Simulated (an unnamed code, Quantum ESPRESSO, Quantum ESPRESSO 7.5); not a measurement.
# The work function of Al(111), 5 layers, one monolayer of Pt on top sites, level by level

How much energy does it take to lift an electron out of Al(111), 5 layers, one monolayer of Pt on top sites, and how far do the settings matter?

Program: Quantum ESPRESSO 7.5. Level of theory: plane-wave DFT, PBE, GBRV ultrasoft pseudopotentials (geometry and cross-check by the unnamed code with PAW datasets; geometry under PBE). Results are calculated unless marked as measured.

Most raw output is cut from this account.

### 1. Starting point

The cell holds 6 atoms: 5 Al and 1 Pt. Its edges and angles: a = 2.864 Å, b = 2.864 Å, c = 28.353 Å, α = 90.0°, β = 90.0°, γ = 60.0°. It derives from Al. Vacuum lies along c.

### 2. Geometry from the unnamed code

The geometry comes first, from a plane-wave PAW code, so that the later runs on this slab share one structure.

File input.yaml:

```yaml
crystal:
  lattice:
    - [2.8637824638, 0.0, 0.0]
    - [1.4318912319, 2.4801083646, 0.0]
    - [0.0, 0.0, 28.3530743609]
  atoms:
    - { symbol: Al, position: [0.6666666667, 0.6666666667, 0.2927372141] }
    - { symbol: Al, position: [0.0, 0.0, 0.3752068807] }
    - { symbol: Al, position: [0.3333333333, 0.3333333333, 0.4576765474] }
    - { symbol: Al, position: [0.6666666667, 0.6666666667, 0.540146214] }
    - { symbol: Al, position: [0.0, 0.0, 0.6226158806] }
    - { symbol: Pt, position: [0.0, 0.0, 0.7132586083] }
kpoints:
  mp_grid: { grid: [12, 12, 1] }
hamiltonian:
  xc: pbe
scf:
  occupations: { method: fermi_dirac, width: 0.1 }
  convergence: { dr2_threshold: 1.0e-08 }
efield:
  axis: 3
  dipole_correction: true
  ramp_position: 0.97
  ramp_width: 0.04
relax:
  f_tol: 0.01
  constraints: [{ sites: [0, 1, 2] }]
output:
  write_potential: true
  write_density: true
  volumetric_format: npy
```

Launch:

```sh
dft run input.yaml --threads 4 --pin off --max-ram 8192MiB --backend cpu --events-out ev --progress --plain --runs-dir out
```

Run time: 8.9 s. Hardware: 4 threads of Arm Neoverse V1, shared host; peak memory 0.47 GiB; 32 s of CPU time.

Step by step:

| step | energy less that of the first step (eV) | largest force component (eV/Å) |
| --- | --- | --- |
| 1 | 0.0000 | 1.0596 |
| 2 | -0.1170 | 0.3505 |
| 3 | -0.1243 | 0.0164 |
| 4 | -0.1243 | 0.0004 |

Forces are held to the 6 operations that the run works with; a distortion that breaks them can't arise in this run.

The atoms that moved most (Å):

| atom | dx | dy | dz | length |
| --- | --- | --- | --- | --- |
| Pt6 | 0.000 | 0.000 | -0.249 | 0.249 |
| Al5 | 0.000 | 0.000 | -0.050 | 0.050 |
| Al4 | 0.000 | 0.000 | -0.010 | 0.010 |

The relaxed structure:

```xyz
6
Lattice="2.8638 0.0000 0.0000 1.4319 2.4801 0.0000 0.0000 0.0000 28.3531" Properties=species:S:1:pos:R:3
Al    2.8638    1.6534    8.3000
Al    0.0000    0.0000   10.6383
Al    1.4319    0.8267   12.9765
Al    2.8638    1.6534   15.3050
Al    0.0000    0.0000   17.6029
Pt    0.0000    0.0000   19.9740
```

The relaxation lowers the energy by 21 meV an atom. Held were the atoms numbered 1, 2 and 3; the forces quoted are those on the free ones.

This step gave:

```
free energy                     : -15210.1522 eV
energy at zero smearing         : -15210.1077 eV
smearing term TS                : 0.08897 eV
Fermi energy                    : 2.642 eV
symmetry operations             : 6
work function of the upper face : 5.020 eV
work function of the lower face : 4.070 eV
dipole along the normal         : -0.03730 e·Å
```

### 3. Ground state

The two faces differ, so the slab has a dipole. tefield with eamp = 0 and dipfield cancel the false field of the periodic images; the ramp (emaxpos, eopreg) must lie in the vacuum. pw.x drops all symmetry for this, which costs k-points.

Level of this step: plane-wave DFT, PBE, GBRV ultrasoft pseudopotentials (Quantum ESPRESSO 7.5).

File scf.in:

```
&control
  prefix = 'scf'
  outdir = './out'
  pseudo_dir = './pseudo'
  calculation = 'scf'
  tprnfor = .true.
  tefield = .true.
  dipfield = .true.
/
&system
  ibrav = 0
  nat = 6
  ntyp = 2
  ecutwfc = 40
  ecutrho = 200
  occupations = 'smearing'
  smearing = 'mv'
  degauss = 0.02
  edir = 3
  emaxpos = 0.97
  eopreg = 0.04
  eamp = 0.0
/
&electrons
  conv_thr = 1e-07
  mixing_beta = 0.4
  electron_maxstep = 120
  mixing_mode = 'local-TF'
/
ATOMIC_SPECIES
  Al  26.9815  al_pbe_v1.uspp.F.UPF
  Pt  195.0840  pt_pbe_v1.4.uspp.F.UPF
CELL_PARAMETERS angstrom
  2.86378246382125 0.00000000000000 0.00000000000000
  1.43189123191063 2.48010836458159 0.00000000000000
  0.00000000000000 0.00000000000000 28.35307436090000
ATOMIC_POSITIONS crystal
  Al  0.666666666667 0.666666666667 0.292737214100
  Al  0.000000000000 0.000000000000 0.375206880700
  Al  0.333333333333 0.333333333333 0.457676547400
  Al  0.666666666667 0.666666666667 0.539800389991
  Al  0.000000000000 -0.000000000000 0.620844972480
  Pt  0.000000000000 -0.000000000000 0.704472716856
K_POINTS automatic
  12 12 1 0 0 0
```

Launch:

```sh
OMP_NUM_THREADS=1 mpirun -n 4 pw.x -nk 4 -in scf.in > scf.out
```

Read from the output:

| Quantity | Value |
| --- | --- |
| free energy | -3322.5265 eV |
| Fermi energy | 2.565 eV |
| dipole along the normal | -0.03702 e·Å |

The run needed 58 iterations to bring the estimated error under 1e-07 Ry; the largest force on any atom, held or free, is 0.09 eV/Å.

### 4. Electrostatic potential

plot_num = 11 writes the bare and Hartree potential. It leaves out exchange and correlation, which fade slowly, so it flattens close to the surface.

File pot.in:

```
&inputpp
  prefix = 'scf'
  outdir = './out'
  filplot = 'pot.dat'
  plot_num = 11
/
```

Launch:

```sh
OMP_NUM_THREADS=1 mpirun -n 4 pp.x -in pot.in > pot.out
```

Read from the output:

```
work function of the upper face                                       : 5.017 eV
slope of the potential above                                          : 1.21e-4 eV/Å
upper vacuum line continued to the top atoms, over the Fermi level    : 5.017 eV
work function of the lower face                                       : 4.074 eV
slope of the potential below                                          : -1.93e-4 eV/Å
lower vacuum line continued to the bottom atoms, over the Fermi level : 4.073 eV
```

The potential energy, planar mean oscillates, so the rows of the table below give means over windows of 2.33 Å about each position, cut where the curve ends. Its maxima inside the range that stand out by 2 % of the span (Å: eV): 9.5: -0.437, 11.8: -0.396, 14.1: -0.491, 16.5: -0.641, 18.8: 0.969, 27.3: 5.02. Its minima: 8.3: -14.1, 10.6: -14.2, 13.0: -14.2, 15.3: -14.1, 17.6: -14.3, 20.0: -23.1.

Electrostatic potential energy of an electron, with the sawtooth; zero at the Fermi level. Potential energy, planar mean against z; means over each step:

| z (Å) | potential energy, planar mean (eV) |
| --- | --- |
| 1.17 | 4.09 |
| 3.50 | 4.07 |
| 5.83 | 3.73 |
| 8.16 | -6.40 |
| 10.48 | -6.72 |
| 12.82 | -6.73 |
| 15.14 | -6.75 |
| 17.48 | -6.66 |
| 19.80 | -10.3 |
| 22.13 | 4.39 |
| 24.46 | 5.02 |
| 26.80 | 4.98 |

Electrostatic potential energy in the ca plane at fractional y = 0.000, with atoms of Al and Pt within 0.2 Å of it. With pseudopotentials it is smooth inside the atoms' cores, unlike the true potential.

Ten even steps from '0' (-64 eV) to '9' (5 eV), each cell a mean:
```
14799999999999998521368610017999999999999999
57899888999988998755689851258999999999999999
88998878899878899888899987789999999999999999
99998777898877889999999999999999999999999999
89998777898877899988899998899999999999999999
67899888999888899876789864479999999999999999
35899999999999998632478720037999999999999999
04799999999999998510268500016999999999999999
```
Columns run along c (16.0 Å, from fractional 0.38 to 0.94 of the cell; values clipped at the 3rd and 97th percentile), rows up along a (2.9 Å). Atoms in or near the plane, at fractional coordinates: Al at (0.62, 0.00), Pt at (0.70, 0.00).

The vacuum is flat to 0.2 meV/Å, so its level is well defined. Inside the slab the curve depends on the local part of the pseudopotentials; only the vacuum level has a meaning of its own.

### 5. Macroscopic average

A running mean over one period damps the atomic wiggles and leaves the mean of this pseudopotential's potential.

File avg.in:

```
1
pot.dat
1.0
485
3
4.4186872413
```

Launch:

```sh
OMP_NUM_THREADS=1 average.x < avg.in > avg.out
```

Read from the output:

| Quantity | Value |
| --- | --- |
| average.x's running mean inside the slab, on the run's own zero | -4.137 eV |
| mean potential by an exact Fourier window inside the slab, on the run's own zero | -4.138 eV |

The potential energy (planar mean) oscillates, so the rows of the table below give means over windows of 2.34 Å about each position, cut where the curve ends. Its maxima inside the range that stand out by 2 % of the span (Å: eV): 9.5: -0.482, 11.8: -0.438, 14.1: -0.526, 16.4: -0.658, 18.8: 0.947, 27.2: 5.02. Its minima: 8.3: -14.1, 10.6: -14.2, 13.0: -14.2, 15.3: -14.1, 17.6: -14.3, 20.0: -23.1.

Electrostatic potential energy of an electron, with the sawtooth; zero at the Fermi level; window 2.3383 Å. Potential energy against z; means over each step:

| z (Å) | planar mean (eV) | running mean (eV) |
| --- | --- | --- |
| 1.17 | 4.09 | 4.15 |
| 3.51 | 4.07 | 4.07 |
| 5.85 | 3.71 | 3.12 |
| 8.19 | -6.42 | -5.54 |
| 10.53 | -6.69 | -6.70 |
| 12.87 | -6.71 | -6.72 |
| 15.21 | -6.72 | -6.78 |
| 17.55 | -6.59 | -6.74 |
| 19.89 | -10.2 | -9.00 |
| 22.23 | 4.54 | 3.32 |
| 24.57 | 5.02 | 5.01 |
| 26.91 | 4.96 | 4.89 |

Where the running mean is not flat inside, average.x's window, rounded to the grid, doesn't match the spacings there.

### 6. Density by pp.x

The density shows how far the electrons spill into the vacuum.

File rho.in:

```
&inputpp
  prefix = 'scf'
  outdir = './out'
  filplot = 'rho.dat'
  plot_num = 0
/
```

Launch:

```sh
OMP_NUM_THREADS=1 mpirun -n 4 pp.x -in rho.in > rho.out
```

Read from the output:

```
electrons by integration : 31.00 e
```

Mean over planes. Table of valence density, planar mean by z:

| z (Å) | valence density, planar mean (e/Å³) |
| --- | --- |
| 4 | 3.8e-5 |
| 5 | 4.6e-4 |
| 6 | 0.00589 |
| 7 | 0.0611 |
| 8 | 0.174 |
| 9 | 0.180 |
| 10 | 0.184 |
| 11 | 0.174 |
| 12 | 0.178 |
| 13 | 0.196 |
| 14 | 0.178 |
| 15 | 0.177 |
| 16 | 0.184 |
| 17 | 0.190 |
| 18 | 0.152 |
| 19 | 0.318 |
| 20 | 1.58 |
| 21 | 0.192 |
| 22 | 0.00963 |
| 23 | 5.7e-4 |
| 24 | 3.7e-5 |

Valence density in the ca plane at fractional y = 0.000, with atoms of Al and Pt within 0.2 Å of it. It is the smooth field of the valence electrons, not physical close to the nuclei.

Ten steps, logarithmic in the rise over the least value, from '0' (-1.53 × 1e0 e/Å³) to '9' (6.07 × 1e0 e/Å³), each cell a mean:
```
66666666666666666666667899997666666666666666
66666666666666666666667789987666666666666666
66666666666666666666666677776666666666666666
66666666666666666666666667766666666666666666
66666666666666666666666677766666666666666666
66666666666666666666666778877666666666666666
66666666666666666666667799987666666666666666
76666666666666666667667890797666666666666666
```
Columns run along c (16.0 Å, from fractional 0.38 to 0.94 of the cell), rows up along a (2.9 Å). Atoms in or near the plane, at fractional coordinates: Al at (0.62, 0.00), Pt at (0.70, 0.00).

The density integrates to 31.000 electrons, as the 31 of the input ask.

### 7. Projected density of states

Projections on atomic orbitals tell which layers and orbitals hold the states near the zero of energy.

File pdos.in:

```
&projwfc
  prefix = 'scf'
  outdir = './out'
  filpdos = 'pdos'
  Emin = -5.435
  Emax = 6.565
  DeltaE = 0.1
  ngauss = 0
  degauss = 0.01
/
```

Launch:

```sh
OMP_NUM_THREADS=1 mpirun -n 4 projwfc.x -in pdos.in > pdos.out
```

This step gave:

```
spilling of the projection : 0.0078
```

Projected DOS an atom over height of the atomic layer and energy from the Fermi level. Columns are the atomic layers from the bottom up.

Ten even steps from '_' (0.08 states/eV) to '@' (2.91 states/eV), each cell a mean:
```
............
............
..________..
......____::
........__::
........__==
..________@@
__________##
....__..__##
......____@@
__________@@
..________##
..____..__++
__..______++
..__......==
__________..
____________
____________
____________
____________
____________
____________
```
Columns: height of the atomic layer (Å) from 8.3 to 20.0; rows upwards: energy from the Fermi level (eV) from -8.00 to 1.40.

The atomic orbitals miss 0.8 % of the occupied states; for empty states the projections can miss much more.

### 8. Self-consistent run: open boundaries by the effective screening medium

Open boundaries by another road: assume_isolated = 'esm' with bc1, the slab centred on z = 0.

File esm.in:

```
&control
  prefix = 'esm'
  outdir = './out'
  pseudo_dir = './pseudo'
  calculation = 'scf'
  tprnfor = .true.
/
&system
  ibrav = 0
  nat = 6
  ntyp = 2
  ecutwfc = 40
  ecutrho = 200
  occupations = 'smearing'
  smearing = 'mv'
  degauss = 0.02
  assume_isolated = 'esm'
  esm_bc = 'bc1'
/
&electrons
  conv_thr = 1e-07
  mixing_beta = 0.4
  electron_maxstep = 120
  mixing_mode = 'local-TF'
/
ATOMIC_SPECIES
  Al  26.9815  al_pbe_v1.uspp.F.UPF
  Pt  195.0840  pt_pbe_v1.4.uspp.F.UPF
CELL_PARAMETERS angstrom
  2.86378246382125 0.00000000000000 0.00000000000000
  1.43189123191063 2.48010836458159 0.00000000000000
  0.00000000000000 0.00000000000000 28.35307436090000
ATOMIC_POSITIONS crystal
  Al  0.666666666667 0.666666666667 -0.205867751378
  Al  0.000000000000 0.000000000000 -0.123398084778
  Al  0.333333333333 0.333333333333 -0.040928418078
  Al  0.666666666667 0.666666666667 0.041195424513
  Al  0.000000000000 -0.000000000000 0.122240007002
  Pt  0.000000000000 -0.000000000000 0.205867751378
K_POINTS automatic
  12 12 1 0 0 0
```

Launch:

```sh
OMP_NUM_THREADS=1 mpirun -n 4 pw.x -nk 4 -in esm.in > esm.out
```

Numbers from this step:

* free energy: -3322.5269 eV
* Fermi energy: -4.542 eV
* vacuum line at the lower end of the cell, over the Fermi level: 4.068 eV
* vacuum line at the upper end of the cell, over the Fermi level: 5.017 eV

The potential energy, planar mean oscillates, so the rows of the table below give means over windows of 2.33 Å about each position, cut where the curve ends. Its maxima inside the range that stand out by 2 % of the span (Å: eV): -4.7: -0.438, -2.3: -0.396, 0.0: -0.488, 2.3: -0.645, 4.7: 0.975. Its minima: -5.8: -14.1, -3.5: -14.2, -1.2: -14.2, 1.2: -14.2, 3.5: -14.3, 5.8: -23.1.

Electrostatic potential energy of an electron; zero at the Fermi level. Potential energy, planar mean against z; means over each step:

z (Å), potential energy, planar mean (eV) and a bar from the least value:
```
   -12.95        4.1 ############################
   -10.62        4.1 ############################
    -8.29        3.7 ###########################
    -5.96       -6.4 ########
    -3.63       -6.7 #######
    -1.30       -6.7 #######
     1.03       -6.7 #######
     3.36       -6.7 #######
     5.69      -10.3 
     8.02        4.4 #############################
    10.35        5.0 ##############################
    12.68        5.0 ##############################
```

The vacuum levels are read from the outermost 0.7 Å of the cell on either side.

The run needed 84 iterations to bring the estimated error under 1e-07 Ry; the largest force on any atom, held or free, is 0.09 eV/Å.

The upper level is 5.017 eV against 5.017 eV from the periodic run.

### 9. Ground state, with startingpot = atomic

A first try, with the settings that serve most slabs.

Level of this step: plane-wave DFT, revPBE, GBRV ultrasoft pseudopotentials made under PBE (Quantum ESPRESSO 7.5). input_dft overrides the functional of the files.

gbrv-revpbe.try.in, as its differences from the input of step 8:

```diff
@@ -1,3 +1,3 @@
 &control
-  prefix = 'esm'
+  prefix = 'gbrv-revpbe'
   outdir = './out'
@@ -13,2 +13,3 @@
   ecutrho = 200
+  input_dft = 'revpbe'
   occupations = 'smearing'
```

Launch:

```sh
OMP_NUM_THREADS=1 mpirun -n 4 pw.x -nk 4 -in gbrv-revpbe.try.in > gbrv-revpbe.try.out
```

The run ended without convergence. The estimated SCF accuracy went from 417 Ry in the first cycle kept to 0.000994 Ry at best and 0.000994 Ry in the last.

From atomic densities this run did not converge under open boundaries; a start from the density of a periodic run is one way round.

### 10. Ground state

A plain periodic run, loosely converged, makes a sound starting density. Its levels are not used.

gbrv-revpbe.pre.in, as its differences from the input of step 9:

```diff
@@ -1,3 +1,3 @@
 &control
-  prefix = 'gbrv-revpbe'
+  prefix = 'gbrv-revpbe.pre'
   outdir = './out'
@@ -17,7 +17,5 @@
   degauss = 0.02
-  assume_isolated = 'esm'
-  esm_bc = 'bc1'
 /
 &electrons
-  conv_thr = 1e-07
+  conv_thr = 1e-05
   mixing_beta = 0.4
```

Launch:

```sh
OMP_NUM_THREADS=1 mpirun -n 4 pw.x -nk 4 -in gbrv-revpbe.pre.in > gbrv-revpbe.pre.out
```

Numbers from this step:

```
free energy  : -3324.0502 eV
Fermi energy : 2.639 eV
```

### 11. Ground state: revPBE, GBRV ultrasoft

The run with open boundaries is repeated, now from the density of the periodic run.

The geometry stays; functional or pseudopotentials change.

gbrv-revpbe.in, as its differences from the input of step 10:

```diff
@@ -1,3 +1,3 @@
 &control
-  prefix = 'gbrv-revpbe.pre'
+  prefix = 'gbrv-revpbe'
   outdir = './out'
@@ -17,5 +17,7 @@
   degauss = 0.02
+  assume_isolated = 'esm'
+  esm_bc = 'bc1'
 /
 &electrons
-  conv_thr = 1e-05
+  conv_thr = 1e-07
   mixing_beta = 0.4
@@ -23,2 +25,3 @@
   mixing_mode = 'local-TF'
+  startingpot = 'file'
 /
```

Launch:

```sh
cp -r out/gbrv-revpbe.pre.save out/gbrv-revpbe.save
OMP_NUM_THREADS=1 mpirun -n 4 pw.x -nk 4 -in gbrv-revpbe.in > gbrv-revpbe.out
```

Numbers from this step:

* free energy: -3324.0495 eV
* Fermi energy: -4.437 eV
* vacuum line at the lower end of the cell, over the Fermi level: 4.000 eV
* vacuum line at the upper end of the cell, over the Fermi level: 4.875 eV

The potential energy, planar mean oscillates, so the rows of the table below give means over windows of 2.33 Å about each position, cut where the curve ends. Its maxima inside the range that stand out by 2 % of the span (Å: eV): -4.7: -0.474, -2.3: -0.432, 0.0: -0.525, 2.3: -0.684, 4.7: 0.917. Its minima: -5.8: -14.2, -3.5: -14.3, -1.2: -14.3, 1.2: -14.2, 3.5: -14.4, 5.8: -23.2.

Electrostatic potential energy of an electron; zero at the Fermi level. Potential energy, planar mean against z; means over each step:

z (Å), potential energy, planar mean (eV) and a bar from the least value:
```
   -12.95        4.0 ############################
   -10.62        4.0 ############################
    -8.29        3.7 ############################
    -5.96       -6.5 ########
    -3.63       -6.8 #######
    -1.30       -6.8 #######
     1.03       -6.8 #######
     3.36       -6.7 #######
     5.69      -10.3 
     8.02        4.3 #############################
    10.35        4.9 ##############################
    12.68        4.9 ##############################
```

The upper face goes from 5.017 eV (PBE, GBRV) to 4.875 eV, a change of -0.143 eV.

(Part 1 of 2 ends here.)

[Logs are printed without paths, hosts, clocks, repeated set-up lines and the standing remarks that a program may print on its own settings, such as how far it seeks lower states.]

[Hosts, paths, dates, database ids (printed as entryN), source tags and the programs' standing remarks are cut or masked in the printed files.]

[Maps of the electrostatic potential energy from the unnamed code leave out the sawtooth potential of an applied field or a dipole correction, so their vacuum need not be flat; planar profiles and work functions include it.]
